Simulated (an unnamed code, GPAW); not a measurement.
# Work function of a 7-layer slab of Pt(111) at several levels

Aim: the work function of both faces of a 7-layer slab of Pt(111), and its spread over functionals and bases.

Calculated with GPAW 26.7.0 and the unnamed code; unnamed-code plane waves; slab in vacuum with a dipole correction, relaxation, in the first sound run; inputs show where later runs differ.

## Step 1: Starting point

The cell holds 7 atoms: 7 Pt. Cell: a = 2.772 Å, b = 2.772 Å, c = 27.579 Å, α = 90.0°, β = 90.0°, γ = 60.0°. Vacuum lies along c.

## Step 2: Relaxation

The atoms are relaxed first, since the surface dipole, and with it the work function, follows the positions of the outer layers. The lowest 3 atoms are held at bulk positions and keep their forces.

The input, input.yaml:

```yaml
crystal:
  lattice:
    - [2.7718585823, 0.0, 0.0]
    - [1.3859292911, 2.4004999479, 0.0]
    - [0.0, 0.0, 27.5792783313]
  atoms:
    - { symbol: Pt, position: [0.0, 0.0, 0.253813748] }
    - { symbol: Pt, position: [0.3333333333, 0.3333333333, 0.335875832] }
    - { symbol: Pt, position: [0.6666666667, 0.6666666667, 0.417937916] }
    - { symbol: Pt, position: [0.0, 0.0, 0.5] }
    - { symbol: Pt, position: [0.3333333333, 0.3333333333, 0.582062084] }
    - { symbol: Pt, position: [0.6666666667, 0.6666666667, 0.664124168] }
    - { symbol: Pt, position: [0.0, 0.0, 0.746186252] }
kpoints:
  mp_grid: { grid: [13, 13, 1] }
hamiltonian:
  xc: pbe
scf:
  occupations: { method: fermi_dirac, width: 0.1 }
efield:
  axis: 3
  dipole_correction: true
  ramp_width: 0.05
relax:
  f_tol: 0.02
  max_steps: 60
  constraints: [{ sites: [0, 1, 2] }]
output:
  write_potential: true
  write_density: true
  volumetric_format: npy
```

The run is started by

```
> dft run input.yaml --threads 4 --pin off --max-ram 8192MiB --backend cpu --events-out ev --progress --plain --runs-dir out
```

Numbers of over 12 decimals in the logs are rounded to 6 here.

The log of the run:

```text
Engine: dft, aarch64-unknown-linux-gnu
Pseudopotentials: kind: paw
Pseudopotential: Pt, paw, valence charge 18, recommended cutoff 420 eV (normal), Pt.paw
Functional definition: PBE
  parameter kappa = 0.804
  parameter beta = 0.066725
  exchange = pbe_x(kappa = kappa, mu = beta*pi^2/3)
  correlation = pbe_c(beta = beta)
Crystal: 7 atoms, lattice volume = 183.508 Å³
Basis set: ecut = 420 eV, 3609 PW (Γ), exchange–correlation on 40×40×384 points (8 copies of the dense FFT grid, shifted against one another)
Bands: 76, of which v1, the nominal top of the filled ones, is band 63 counted from 1 (62 counted from 0)
Symmetry: 6 space group operations
k-points: 21 of 169 (time reversal used)
Non-local potential: Pt, projectors of the file, l = 0: 3, l = 1: 2, l = 2: 2, l = 3: 1
PAW form: soft (Blöchl's): semilocal exchange-correlation on the pseudo side does not see the compensation charge
PAW one-centre angular grid: Pt, 590 points (default); XC on 64 Gauss nodes
Initial density: superposition of atomic densities (neutral atoms: chi_scale 0, normalization atom), corrected by the library's trained network
Initial wavefunctions: pseudopotential atomic-orbital guess
Functional: x = pbe(κ = 0.804, μ = 0.219515), c = pbe(β = 0.066725)
SCF iter   1: F=—  HF=-87660.069608 eV  |F-HF|=—  |Δ(HF+E_count)|=         —  Δρ=1.56e-2  dr2=8.99e0  ethr=1.77e-3  p=0.000 e·Å  D=1.32e-13 V/Å  ΔV_dip=-0.00 eV  dr2_dipole=1.33e-7  V_vac-E_F(+/−)=5.11/5.11 eV  ⟨swp⟩=8.0  Hψ=6848  notcnv=0  defer=23
efield: sawtooth ramp at fractional position 0.9750 (placed from the atoms, in the widest stretch of the axis that holds none; the zero of the levels goes with the place), width 0.0500; the density the first Hamiltonian is built on has a dipole p = 0.000 e·Å; the dipole correction subtracts the counter field D = 1.32e-13 V/Å, which shifts the + side's vacuum level by -0.00 eV against the − side's; the planar-averaged density in the ramp window peaks in size at 6.5e-5 e/Å³
preconditioner: auto → LDOS  [metal: Δε(μ)=0.034 eV  Ē_g=7.910 eV  σ=0.100 eV  W_gap=0.08  n_scr=22 (ndim 8)  ℏωp=22.9 eV  f_vac=0.390  D(μ)=13.20/eV (n_scr^D=156)  β→1.0]
SCF iter   2: F=—  HF=-87660.004023 eV  |F-HF|=—  |Δ(HF+E_count)|=   6.56e-2  Δρ=4.19e-3  dr2=4.25e-1  ethr=1.77e-3  p=0.000 e·Å  D=1.16e-5 V/Å  ΔV_dip=-0.00 eV  dr2_dipole=2.14e-8  V_vac-E_F(+/−)=5.62/5.62 eV  ⟨swp⟩=1.9  Hψ=1902  notcnv=0  defer=37
SCF iter   3: F=—  HF=-87660.004682 eV  |F-HF|=—  |Δ(HF+E_count)|=   6.59e-4  Δρ=2.23e-3  dr2=2.36e-2  ethr=3.37e-4  p=0.000 e·Å  D=2.41e-6 V/Å  ΔV_dip=-0.00 eV  dr2_dipole=4.21e-9  V_vac-E_F(+/−)=5.59/5.59 eV  ⟨swp⟩=1.6  Hψ=1580  notcnv=0  defer=41
SCF iter   4: F=—  HF=-87660.000501 eV  |F-HF|=—  |Δ(HF+E_count)|=   4.18e-3  Δρ=3.06e-4  dr2=3.98e-4  ethr=1.87e-5  p=0.000 e·Å  D=2.54e-6 V/Å  ΔV_dip=-0.00 eV  dr2_dipole=1.48e-9  V_vac-E_F(+/−)=5.66/5.66 eV  ⟨swp⟩=2.0  Hψ=2304  notcnv=0  defer=41
SCF iter   5: F=—  HF=-87660.001011 eV  |F-HF|=—  |Δ(HF+E_count)|=   5.10e-4  Δρ=1.63e-4  dr2=7.86e-5  ethr=3.16e-7  p=0.000 e·Å  D=1.74e-6 V/Å  ΔV_dip=-0.00 eV  dr2_dipole=3.63e-9  V_vac-E_F(+/−)=5.66/5.66 eV  ⟨swp⟩=3.1  Hψ=3487  notcnv=0  defer=40
SCF iter   6: F=—  HF=-87660.001008 eV  |F-HF|=—  |Δ(HF+E_count)|=   3.03e-6  Δρ=6.82e-5  dr2=4.08e-5  ethr=6.24e-8  p=0.000 e·Å  D=5.82e-7 V/Å  ΔV_dip=-0.00 eV  dr2_dipole=6.34e-10  V_vac-E_F(+/−)=5.66/5.66 eV  ⟨swp⟩=2.2  Hψ=2334  notcnv=0  defer=40
SCF iter   7: F=-87660.000999 eV  HF=-87660.001007 eV  |F-HF|=7.93e-6  |Δ(HF+E_count)|=   8.95e-7  Δρ=4.51e-5  dr2=8.89e-6  ethr=7.94e-9  p=0.000 e·Å  D=1.19e-7 V/Å  ΔV_dip=-0.00 eV  dr2_dipole=1.25e-11  V_vac-E_F(+/−)=5.66/5.66 eV  ⟨swp⟩=11.3  Hψ=14414  notcnv=0
SCF 1 converged in 7 iterations: F = -87660.000999 eV  dr2 = 8.89e-6
  greatest PAW one-centre occupation: 1.000 electrons in one spin orbital (limit 2), on the Pt atom at site 2 (counted from 0), in its partial waves of l = 0
relax step   1: F+E_penalty+E_count = -87660.00099886 eV  Δ(F+E_penalty+E_count) = +0.000e0 eV  max|allowed force component| = 5.563e-1 eV/Å  Δτ_max = 0.0000 Å  (7 SCF iters, dr2 threshold 1.00e-5 eV, accepted)
Initial density: handed on by an earlier stage of this run
Initial wavefunctions: those handed on with the density
iter 1 solved again at ethr=7.62e-4 eV; its pass at ethr=3.10e-3 eV (dr2=9.60e-1 eV) is discarded
SCF iter   1: F=—  HF=-87660.082951 eV  |F-HF|=—  |Δ(HF+E_count)|=         —  Δρ=1.19e-2  dr2=1.00e0  ethr=7.62e-4  p=-0.000 e·Å  D=-1.36e-6 V/Å  ΔV_dip=0.00 eV  dr2_dipole=7.28e-1  V_vac-E_F(+/−)=5.68/5.68 eV  ⟨swp⟩=1.3  Hψ=5871  notcnv=0  defer=43
efield: sawtooth ramp at fractional position 0.9750 (handed on by an earlier solve), width 0.0500; the density the first Hamiltonian is built on has a dipole p = -0.000 e·Å; the dipole correction subtracts the counter field D = -1.36e-6 V/Å, which shifts the + side's vacuum level by +0.00 eV against the − side's; the planar-averaged density in the ramp window peaks in size at 4.9e-6 e/Å³
preconditioner: auto → LDOS  [metal: Δε(μ)=0.002 eV  Ē_g=7.898 eV  σ=0.100 eV  W_gap=0.01  n_scr=22 (ndim 8)  ℏωp=22.9 eV  f_vac=0.383  D(μ)=13.20/eV (n_scr^D=156)  β→1.0]
SCF iter   2: F=—  HF=-87660.070170 eV  |F-HF|=—  |Δ(HF+E_count)|=   1.28e-2  Δρ=5.71e-3  dr2=1.41e-1  ethr=7.62e-4  p=0.003 e·Å  D=2.93e-3 V/Å  ΔV_dip=-0.08 eV  dr2_dipole=3.87e-3  V_vac-E_F(+/−)=5.58/5.66 eV  ⟨swp⟩=2.0  Hψ=2570  notcnv=0  defer=43
SCF iter   3: F=—  HF=-87660.050570 eV  |F-HF|=—  |Δ(HF+E_count)|=   1.96e-2  Δρ=2.68e-3  dr2=3.95e-2  ethr=1.12e-4  p=-0.004 e·Å  D=-4.34e-3 V/Å  ΔV_dip=0.12 eV  dr2_dipole=1.79e-3  V_vac-E_F(+/−)=5.78/5.66 eV  ⟨swp⟩=2.8  Hψ=2684  notcnv=0  defer=43
SCF iter   4: F=—  HF=-87660.044111 eV  |F-HF|=—  |Δ(HF+E_count)|=   6.46e-3  Δρ=7.35e-4  dr2=9.47e-4  ethr=3.13e-5  p=-0.002 e·Å  D=-2.15e-3 V/Å  ΔV_dip=0.06 eV  dr2_dipole=2.78e-5  V_vac-E_F(+/−)=5.72/5.66 eV  ⟨swp⟩=2.5  Hψ=2436  notcnv=0  defer=43
SCF iter   5: F=—  HF=-87660.044200 eV  |F-HF|=—  |Δ(HF+E_count)|=   8.93e-5  Δρ=2.00e-4  dr2=2.89e-4  ethr=7.52e-7  p=-0.002 e·Å  D=-2.05e-3 V/Å  ΔV_dip=0.06 eV  dr2_dipole=2.42e-5  V_vac-E_F(+/−)=5.71/5.66 eV  ⟨swp⟩=2.9  Hψ=2853  notcnv=0  defer=58
SCF iter   6: F=—  HF=-87660.044194 eV  |F-HF|=—  |Δ(HF+E_count)|=   5.83e-6  Δρ=1.09e-4  dr2=8.53e-5  ethr=2.29e-7  p=-0.002 e·Å  D=-2.10e-3 V/Å  ΔV_dip=0.06 eV  dr2_dipole=8.67e-6  V_vac-E_F(+/−)=5.71/5.66 eV  ⟨swp⟩=2.3  Hψ=2244  notcnv=0  defer=58
[...]
SCF iter   4: F=—  HF=-87660.057546 eV  |F-HF|=—  |Δ(HF+E_count)|=   1.52e-4  Δρ=2.26e-4  dr2=2.54e-4  ethr=2.08e-6  p=-0.002 e·Å  D=-1.63e-3 V/Å  ΔV_dip=0.05 eV  dr2_dipole=4.02e-5  V_vac-E_F(+/−)=5.70/5.66 eV  ⟨swp⟩=3.1  Hψ=2876  notcnv=0  defer=61
SCF iter   5: F=—  HF=-87660.057527 eV  |F-HF|=—  |Δ(HF+E_count)|=   1.92e-5  Δρ=7.24e-5  dr2=8.63e-5  ethr=2.01e-7  p=-0.002 e·Å  D=-1.80e-3 V/Å  ΔV_dip=0.05 eV  dr2_dipole=2.46e-5  V_vac-E_F(+/−)=5.71/5.66 eV  ⟨swp⟩=2.2  Hψ=2125  notcnv=0  defer=61
SCF iter   6: F=—  HF=-87660.057528 eV  |F-HF|=—  |Δ(HF+E_count)|=   1.43e-6  Δρ=3.69e-5  dr2=1.41e-5  ethr=6.85e-8  p=-0.002 e·Å  D=-1.84e-3 V/Å  ΔV_dip=0.05 eV  dr2_dipole=8.91e-6  V_vac-E_F(+/−)=5.71/5.66 eV  ⟨swp⟩=1.0  Hψ=1536  notcnv=0  defer=61
SCF iter   7: F=-87660.057527 eV  HF=-87660.057528 eV  |F-HF|=6.85e-7  |Δ(HF+E_count)|=   5.57e-7  Δρ=1.05e-5  dr2=7.65e-7  ethr=4.92e-9  p=-0.002 e·Å  D=-1.83e-3 V/Å  ΔV_dip=0.05 eV  dr2_dipole=4.63e-8  V_vac-E_F(+/−)=5.71/5.66 eV  ⟨swp⟩=12.3  Hψ=13611  notcnv=0
SCF 3 converged in 7 iterations: F = -87660.057527 eV  dr2 = 7.65e-7
relax step   3: F+E_penalty+E_count = -87660.05752726 eV  Δ(F+E_penalty+E_count) = -1.335e-2 eV  max|allowed force component| = 2.492e-2 eV/Å  Δτ_max = 0.0887 Å  (7 SCF iters, dr2 threshold 6.20e-6 eV, accepted)
SCF iter   1: F=—  HF=-87660.057859 eV  |F-HF|=—  |Δ(HF+E_count)|=         —  Δρ=1.33e-3  dr2=3.46e-3  ethr=2.98e-5  p=-0.002 e·Å  D=-1.83e-3 V/Å  ΔV_dip=0.05 eV  dr2_dipole=1.39e-3  V_vac-E_F(+/−)=5.71/5.66 eV  ⟨swp⟩=3.0  Hψ=2993  notcnv=0  defer=61
efield: sawtooth ramp at fractional position 0.9750 (handed on by an earlier solve), width 0.0500; the density the first Hamiltonian is built on has a dipole p = -0.002 e·Å; the dipole correction subtracts the counter field D = -1.83e-3 V/Å, which shifts the + side's vacuum level by +0.05 eV against the − side's; the planar-averaged density in the ramp window peaks in size at 2.8e-6 e/Å³
preconditioner: auto → LDOS  [metal: Δε(μ)=0.009 eV  Ē_g=7.879 eV  σ=0.100 eV  W_gap=0.02  n_scr=22 (ndim 8)  ℏωp=22.9 eV  f_vac=0.381  D(μ)=13.45/eV (n_scr^D=168)  β→1.0]
SCF iter   2: F=—  HF=-87660.057641 eV  |F-HF|=—  |Δ(HF+E_count)|=   2.18e-4  Δρ=5.75e-4  dr2=1.36e-3  ethr=2.75e-6  p=-0.001 e·Å  D=-1.30e-3 V/Å  ΔV_dip=0.04 eV  dr2_dipole=6.03e-4  V_vac-E_F(+/−)=5.69/5.66 eV  ⟨swp⟩=2.9  Hψ=2855  notcnv=0  defer=61
SCF iter   3: F=—  HF=-87660.057388 eV  |F-HF|=—  |Δ(HF+E_count)|=   2.53e-4  Δρ=1.95e-4  dr2=1.66e-4  ethr=1.08e-6  p=-0.002 e·Å  D=-2.02e-3 V/Å  ΔV_dip=0.06 eV  dr2_dipole=2.12e-5  V_vac-E_F(+/−)=5.71/5.66 eV  ⟨swp⟩=2.1  Hψ=2492  notcnv=0  defer=61
SCF iter   4: F=—  HF=-87660.057370 eV  |F-HF|=—  |Δ(HF+E_count)|=   1.74e-5  Δρ=4.97e-5  dr2=1.88e-5  ethr=1.31e-7  p=-0.002 e·Å  D=-1.81e-3 V/Å  ΔV_dip=0.05 eV  dr2_dipole=4.78e-7  V_vac-E_F(+/−)=5.71/5.66 eV  ⟨swp⟩=2.9  Hψ=2541  notcnv=0  defer=61
SCF iter   5: F=—  HF=-87660.057773 eV  |F-HF|=—  |Δ(HF+E_count)|=   4.03e-4  Δρ=1.85e-5  dr2=3.26e-6  ethr=1.49e-8  p=-0.002 e·Å  D=-1.85e-3 V/Å  ΔV_dip=0.05 eV  dr2_dipole=3.05e-11  V_vac-E_F(+/−)=5.71/5.66 eV  ⟨swp⟩=2.0  Hψ=2290  notcnv=0  defer=61
SCF iter   6: F=—  HF=-87660.057773 eV  |F-HF|=—  |Δ(HF+E_count)|=   3.63e-8  Δρ=1.09e-5  dr2=1.26e-6  ethr=2.59e-9  p=-0.002 e·Å  D=-1.85e-3 V/Å  ΔV_dip=0.05 eV  dr2_dipole=1.05e-9  V_vac-E_F(+/−)=5.71/5.66 eV  ⟨swp⟩=1.8  Hψ=1807  notcnv=0  defer=61
SCF iter   7: F=—  HF=-87660.057773 eV  |F-HF|=—  |Δ(HF+E_count)|=   2.36e-9  Δρ=4.40e-6  dr2=2.10e-7  ethr=1.00e-9  p=-0.002 e·Å  D=-1.86e-3 V/Å  ΔV_dip=0.05 eV  dr2_dipole=1.25e-8  V_vac-E_F(+/−)=5.71/5.66 eV  ⟨swp⟩=1.6  Hψ=1833  notcnv=0  defer=61
SCF iter   8: F=-87660.057773 eV  HF=-87660.057773 eV  |F-HF|=4.28e-9  |Δ(HF+E_count)|=   8.88e-9  Δρ=1.46e-6  dr2=8.51e-9  ethr=7.94e-11  p=-0.002 e·Å  D=-1.86e-3 V/Å  ΔV_dip=0.05 eV  dr2_dipole=1.01e-9  V_vac-E_F(+/−)=5.71/5.66 eV  ⟨swp⟩=10.4  Hψ=11382  notcnv=0
SCF 4 converged in 8 iterations: F = -87660.057773 eV  dr2 = 8.51e-9
relax step   4: F+E_penalty+E_count = -87660.05777305 eV  Δ(F+E_penalty+E_count) = -2.458e-4 eV  max|allowed force component| = 9.780e-4 eV/Å  Δτ_max = 0.0145 Å  (8 SCF iters, accepted)
NSCF: frozen V_eff on 21 k-points
the band table was solved once a step of the walk had ended and its energy, with any forces and stress, was formed, with the checks that follow a solve (7920 applications of the Hamiltonian). They found nothing against the state; the energy, forces and stress were not computed again (output.eigenvalues in the input reference)
WARN: The output density's exchange-correlation potential varies sharply where the density is thin. Do not read a vacuum level from v_tot or v_xc, or from such a field of the output density. On a cell that repeats whose density bears no net charge and no dipole along the vacuum's axis use v_es (v_loc + v_h of the components); under efield.dipole_correction with no amplitude use v_es + v_field, which holds any externa [...]
SCF converged after 8 iterations
Free energy (F): -87660.057773 eV
Harris-Foulkes:  -87660.057773 eV  (|F-HF|=4.28e-9)
Internal energy: -87659.635797 eV  (E = F + TS)
E sigma→0 (E₀):  -87659.846785 eV
Entropy (-TS):   -0.421976 eV (-60.282 meV/atom)
Fermi energy:    11.000255 eV
Dipole field:    D = -0.001903 V/Å  (p = -0.001930 e·Å, saw-weighted, corrected)
Work function:   Φ+ = 5.7097 eV   Φ− = 5.6572 eV
Levels:          The Fermi level and band energies are counted from a zero that moves with the ramp; work functions are not
--- Per-component energies (eV) ---
  E_band       = -2430.393556
  E_kinetic    = 4459.923409
  E_local      = -183912.649447  (includes V_loc(G=0)·N_el)
  E_nonlocal   = 1399.732633
  E_hartree    = 89879.349981
  E_xc         = -1830.204081
  E_vxc        = -2116.699958  (∫ρ·V_xc dr)
  E_paw        = -66178.008652  (= ΣΔE_a)
  E_vpaw       = -2019.439998  (= ΣTr[D̂ρ^β])
  E_aug_tail   = 0.001432  (compensation charges beyond the density's cutoff)
  E_efield     = 0.000002  (sawtooth field / dipole correction)
  E_vefield    = 0.021550  (∫n·V_field dr)
  E_ewald      = 68522.218928
  E_smearing   = -0.421976  (= −TS)
  E_closure    = 0.000000  (closes the sum)
  Σ components = -87660.057773   (vs F -87660.057773, Δ=0.00e0)
--- Forces (eV/Å), atoms counted from 1 ---
  atom   1  Pt    -0.00000000    -0.00000000    -0.54731395
  atom   2  Pt     0.00000000     0.00000000     0.16963743
  atom   3  Pt     0.00000000     0.00000000     0.37484446
  atom   4  Pt    -0.00000000     0.00000000     0.00091869
  atom   5  Pt    -0.00000000     0.00000000     0.00032999
  atom   6  Pt     0.00000000    -0.00000000     0.00097797
  atom   7  Pt    -0.00000000     0.00000000     0.00063781
  max |Σ_I F_I| component: 3.24e-5 eV/Å
--- Band table (eV; the first three rows and the last of 21) ---
  k-point 0: bands = [... 59 lower, 9.6318, 9.6318, 9.9736, 9.9736, 10.4095, 10.4095, 10.8169, 10.8169, ... 9 higher]
  k-point 1: bands = [... 59 lower, 9.6584, 9.6662, 9.9230, 9.9806, 10.0631, 10.3927, 10.4128, 10.8232, ... 9 higher]
  k-point 2: bands = [... 59 lower, 9.3304, 9.5489, 9.6676, 9.9863, 10.1078, 10.4131, 10.8360, 10.9061, ... 9 higher]
  k-point 20: bands = [... 59 lower, 10.7369, 10.7696, 10.7993, 10.9791, 14.8200, 15.2934, 15.9860, 16.1476, ... 9 higher]
--- Relaxed structure (4 steps of the walk, 4 accepted, 0 SCFs on fresh bases) ---
  F+E_penalty+E_count = -87660.05777305 eV   max|allowed force component| = 9.780e-4 eV/Å
  atoms:
    - { symbol: Pt, position: [0.0, 0.0, 0.253813748] }
    - { symbol: Pt, position: [0.333333, 0.333333, 0.335875832] }
    - { symbol: Pt, position: [0.666667, 0.666667, 0.417938] }
    - { symbol: Pt, position: [4.659305359091114e-19, 1.2729458969642281e-18, 0.502192] }
    - { symbol: Pt, position: [0.333333, 0.333333, 0.586475] }
    - { symbol: Pt, position: [0.666667, 0.666667, 0.670696] }
    - { symbol: Pt, position: [2.0466978390200666e-18, 5.591682484219815e-18, 0.755814] }
```

Elapsed: 34 s, on 4 threads of Arm Neoverse V1, shared host; peak memory 0.69 GiB; 2.2 min of CPU time.

Step by step:

```
step  energy less that of the first step (eV)  largest force component (eV/Å)
   1                                   0.0000                          0.5563
   2                                  -0.0432                          0.3151
   3                                  -0.0565                          0.0249
   4                                  -0.0568                          0.0010
```

Forces are held to the 6 operations that the run works with; a distortion that breaks them can't arise in this run.

The atoms that moved most (Å):

```
atom     dx     dy     dz  length
 Pt7  0.000  0.000  0.266   0.266
 Pt6  0.000  0.000  0.181   0.181
 Pt5  0.000  0.000  0.122   0.122
 Pt4  0.000  0.000  0.060   0.060
```

This step gave:

- free energy: -87660.0578 eV
- smearing term TS: 0.4220 eV
- symmetry operations: 6
- upper work function: 5.710 eV
- lower work function: 5.657 eV
- dipole along the normal: -0.001930 e·Å
- dipole field: -0.001903 V/Å
- vacuum level above: 16.71 eV
- vacuum level below: 16.66 eV

The electrostatic potential energy of an electron (with the applied field's), less the Fermi level, planar mean oscillates, so the rows of the table below give means over windows of 2.3 Å about each position, cut where the curve ends. Its maxima inside the range that stand out by 2 % of the span (Å: eV): 8.2: -0.453, 10.3: -0.618, 12.6: -0.0509, 15.1: -0.0874, 17.4: 0.00484, 19.7: 0.488. Its minima: 7.0: -24.1, 9.2: -24.2, 11.5: -24.3, 13.8: -24.2, 16.2: -24.2, 18.5: -24.3, 20.8: -24.1.

The electrostatic potential energy of an electron (with the applied field's), less the Fermi level, planar mean by z; means over each step:

z (Å), electrostatic potential energy of an electron (with the applied field's), less the Fermi level, planar mean (eV) and a bar from the least value:
```
     1.15        5.7 ##############################
     3.45        5.6 ##############################
     5.75       -1.9 #################
     8.05      -12.3 
    10.35      -12.5 
    12.65      -11.7 #
    14.95      -11.7 #
    17.25      -11.6 #
    19.55      -11.2 ##
    21.85       -4.9 ############
    24.15        5.7 ##############################
    26.45        5.7 ##############################
```

The valence density, planar mean oscillates, so the rows of the table below give means over windows of 2.3 Å about each position, cut where the curve ends. Its maxima inside the range that stand out by 2 % of the span (Å: e/Å³): 7.0: 2.32, 9.2: 2.31, 11.5: 2.34, 13.8: 2.32, 16.2: 2.32, 18.5: 2.32, 20.8: 2.31. Its minima: 8.2: 0.327, 10.3: 0.327, 12.6: 0.299, 15.1: 0.302, 17.4: 0.298, 19.7: 0.286.

Table of valence density, planar mean by z; means over each step:

z (Å), valence density, planar mean (e/Å³) and a bar:
```
     1.15       0.00 
     3.45       0.00 
     5.75       0.49 ############
     8.05       1.21 ##############################
    10.35       1.21 ##############################
    12.65       1.15 #############################
    14.95       1.15 ############################
    17.25       1.15 #############################
    19.55       1.13 ############################
    21.85       0.73 ##################
    24.15       0.00 
    26.45       0.00
```

The relaxation lowered the energy of the cell by 0.0568 eV.

[end of part 1 of 3]

[Logs are printed without paths, hosts, clocks, repeated set-up lines and the standing remarks that a program may print on its own settings, such as how far it seeks lower states.]

[Hosts, paths, dates, database ids (printed as entryN), source tags and the programs' standing remarks are cut or masked in the printed files.]
